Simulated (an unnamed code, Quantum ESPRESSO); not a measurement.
# Screening length, field energy and apparent supercell permittivity of a hypothetical Al₂O₂ monolayer

A thin insulating layer between a gate and a channel, or under the tip of a tunnelling microscope, screens the field inside itself and so lowers the voltage drop that belongs to a given outer field. For a single layer of Al₂O₂ we ask how large this reduction is, how far a stronger field lowers the energy, and what permittivity a careless reading of the periodic calculation would assign to it. The first attempt at the energy below contains an error, which a check uncovers and which is then corrected.

The layer is hypothetical: its cell was built from a structure type and relaxed with another plane-wave code, and the runs used here took over that geometry. The atoms are held in place when the field is applied, so only the electrons respond.

| quantity | symbol | value | unit | origin |
| --- | --- | --- | --- | --- |
| dipole of a cell without field, counted along the field direction | $p_0$ | 2.082×10⁻⁵ | e Å | computed [1] |
| weak field in the vacuum | $F_1$ | 0.1000 | V/Å | computed [1] |
| dipole in that field | $p_1$ | 0.020195 | e Å | computed [1] |
| stronger field | $F_3$ | −0.2000 | V/Å | computed [1] |
| area of the cell | $A$ | 7.618 | Å² | computed [1] |
| distance between the outer atomic planes | $t$ | 3.947 | Å | computed [1] |
| period of the supercell along the normal | $c$ | 21.07 | Å | computed [1] |
| gap without field | $E_g$ | 1.326 | eV | computed [1] |

[1] Computed: Quantum ESPRESSO 7.5, plane-wave DFT, PBE, SG15 norm-conserving pseudopotentials.

Constants: $\varepsilon_0$ = 8.8542×10⁻¹² F/m; $e$ = 1.6022×10⁻¹⁹ C.

## From dipole to screening length

Let $F_0$ be the field in the vacuum outside the slab, along its normal. It enters the Hamiltonian of a neutral slab through the term $-pF_0$, and the force theorem then gives, whatever the functional,

$$\frac{dE}{dF_0}=-p(F_0).$$

The one approximation about the slab is that its response is linear:

$$p=p_0+\alpha F_0 .$$

A sheet of dipoles with moment $p$ per area $A$ steps the electrostatic potential by $p/(\varepsilon_0A)$. Over a distance $L$ that includes the slab, the field-induced voltage drop is therefore $F_0(L-\ell)$, with

$$\ell=\frac{\alpha}{\varepsilon_0A}.$$

The slab removes a length $\ell$ from the voltage drop. In a perfect conductor this is the distance between the two image planes. In a dielectric of effective thickness $t_\text{eff}$ the inner field is $F_0/\varepsilon$, so that $\ell=t_\text{eff}(1-1/\varepsilon)$.

In units suited to the cell, the vacuum permittivity is

$$\tilde\varepsilon_0=\frac{8.8542\times10^{-12}}{1.6022\times10^{-19}}\times10^{-10}=0.005526\ \frac{e}{\text{V Å}},$$

where the factor $10^{-10}$ turns "per metre" into "per ångström". The weak field gives the polarisability,

$$\alpha=\frac{p_1-p_0}{F_1}=\frac{0.020195-2.082\times10^{-5}}{0.1000}=0.2017\ \frac{e\,\text{Å}^2}{\text{V}},$$

and hence the screening length,

$$\ell=\frac{0.2017}{0.005526\times7.618}=4.791\ \text{Å}.$$

This is longer than the distance between the outer atomic planes:

$$\ell-t=4.791-3.947=0.844\ \text{Å}.$$

The slab has a gap and is no metal. The excess arises because the electron cloud reaches beyond the nuclei. If $t$ were used as the dielectric thickness, $1-1/\varepsilon$ would exceed one, which no positive permittivity allows; $t_\text{eff}$ must be larger than $\ell$.

## The stronger field

The dipole at $F_3$ is

$$p_3=p_0+\alpha F_3=2.082\times10^{-5}+0.2017\times(-0.2000)=-0.04032\ e\,\text{Å}.$$

A dipole $p$ in a field $F$ has the energy $-pF$. With $p=p_0+\alpha F_3$ this gives

$$\Delta E=-p_0F_3-\alpha F_3^2 .$$

Since $e$ Å times V/Å is eV, the numbers are

$$\Delta E=\left[-(2.082\times10^{-5})(-0.2000)-0.2017\times(-0.2000)^2\right]\times1000=-8.064\ \text{meV}.$$

## A slope that does not fit

The energy must obey the force theorem from which the work began. Differentiating the expression just used gives

$$\frac{d\,\Delta E}{dF_0}=-p_0-2\alpha F_0,$$

whereas the theorem requires $-p_0-\alpha F_0$. The slope contains twice the induced dipole, so the energy is wrong.

The fault lies in using $-pF$ for the whole dipole. That is the energy of a dipole which exists before the field is applied. The induced part grows with the field, and polarising the slab costs $\tfrac12\alpha F_0^2$, half of what the induced dipole gains in the field. Integrating the force theorem from zero field includes this cost:

$$\Delta E=-p_0F_3-\tfrac12\alpha F_3^2 .$$

The first term is $+4.164\times10^{-6}$ eV and the second is $-0.004034$ eV, so

$$\Delta E=-4.030\ \text{meV}.$$

The dipole and the screening length did not use the faulty expression and stand as they are.

## Voltage step, supercell and pull

The step of the electrostatic potential across the slab, counted along the positive normal, is

$$\Delta V=\frac{p_3}{\tilde\varepsilon_0A}=\frac{-0.04032}{0.005526\times7.618}=-0.958\ \text{V}.$$

For an electron, the vacuum level rises by 0.958 eV in that direction.

Averaged over a supercell of height $c$, the field-induced drop corresponds to a mean field $F_0(1-\ell/c)$, while the displacement remains $\varepsilon_0F_0$. Their ratio looks like a relative permittivity:

$$\varepsilon_\text{cell}=\frac{1}{1-\ell/c}=\frac{1}{1-4.791/21.07}=1.29 .$$

This number describes the slab together with its vacuum. As $c$ grows it tends to one, although the slab has not changed.

If the field were screened fully, each face would feel the pull

$$\tfrac12\varepsilon_0F_3^2=\tfrac12\,(8.8542\times10^{-12})(-0.2000\times10^{10})^2\times10^{-9}=0.0177\ \text{GPa}.$$

Against a stiffness of roughly 100 GPa, usual for strongly bonded solids, this would stretch the layer by only about two parts in ten thousand.

## Against the self-consistent runs

The full calculation was repeated at several fields with the same atomic positions.

Computed dipole and energy, atoms held (computed: Quantum ESPRESSO 7.5, plane-wave DFT, PBE, SG15 norm-conserving pseudopotentials):

| field (V/Å) | dipole (e Å) | energy change (meV) |
| --- | --- | --- |
| 0 | 2.082×10⁻⁵ | 0 |
| 0.1000 | 0.02019 | −1.009 |
| 0.2000 | 0.04037 | −4.036 |
| −0.2000 | −0.04035 | −4.033 |

| quantity | this estimate | held against | unit | estimate less reference |
| --- | --- | --- | --- | --- |
| dipole at the stronger field; reference: self-consistent run with a dipole correction | −0.04032 | −0.04035 (a) | e Å | +3.0×10⁻⁵ |
| change of energy; reference: difference of total energies | −4.030 | −4.033 (a) | meV | +0.0030 (+0.1 %) |

(a) Full calculation, as in [1].

The estimates agree with the computed references. The energy differs by 0.003 meV, which is also the difference between the reference energies at the two opposite strong fields. The dipole differs by an amount comparable to the small dipole found without field.

Because $\alpha$ comes from the same set of runs, this agreement confirms linearity and the force theorem, but not PBE. PBE usually makes the electronic permittivity too large, by roughly 10 %. From $\ell=t_\text{eff}(1-1/\varepsilon)$, a small relative error in $\varepsilon$ reaches $\ell$ divided by $\varepsilon-1$. For $\varepsilon$ of about 3 or more, $\ell$ would thus be too long by some 5 % or less, and the energy too large in magnitude by the same fraction.

In a real static field the aluminium and oxygen ions would also shift in opposite directions. This adds to $\alpha$ and lengthens $\ell$. If it doubled $\varepsilon$ from 3 to 6, for illustration, $\ell$ would grow by a quarter at fixed $t_\text{eff}$. For a gate voltage this may well matter more than the error of the functional.

The linear model itself fails once the field brings filled states at one face level with empty states at the other, or draws electrons out into the vacuum.

## A rule of thumb

For a neutral insulating slab with almost no dipole of its own, one weak-field run is enough: the screening length stays fixed, the induced dipole grows with the field, and the energy gain is half the induced dipole times the field. Quote $\ell$ or $\alpha$ for the slab, never $\varepsilon_\text{cell}$. For this layer the rule is supported up to 0.2 V/Å with the atoms held; beyond that field, or with moving ions, the response must be calculated afresh.

Measured cost of this study's runs, whether or not they are used above (PBE, AlO, 4 atoms), on shared hosts:

| program | run | k-mesh | cutoff | hardware | runs | wall time |
| --- | --- | --- | --- | --- | --- | --- |
| unnamed code | cell relaxation | 12×12×1 | 420 eV | 4 threads of Arm Neoverse V2 | 1 | 6.5 s |

Each time is that of one step. Some steps read the files of earlier runs, which need not all be listed here.
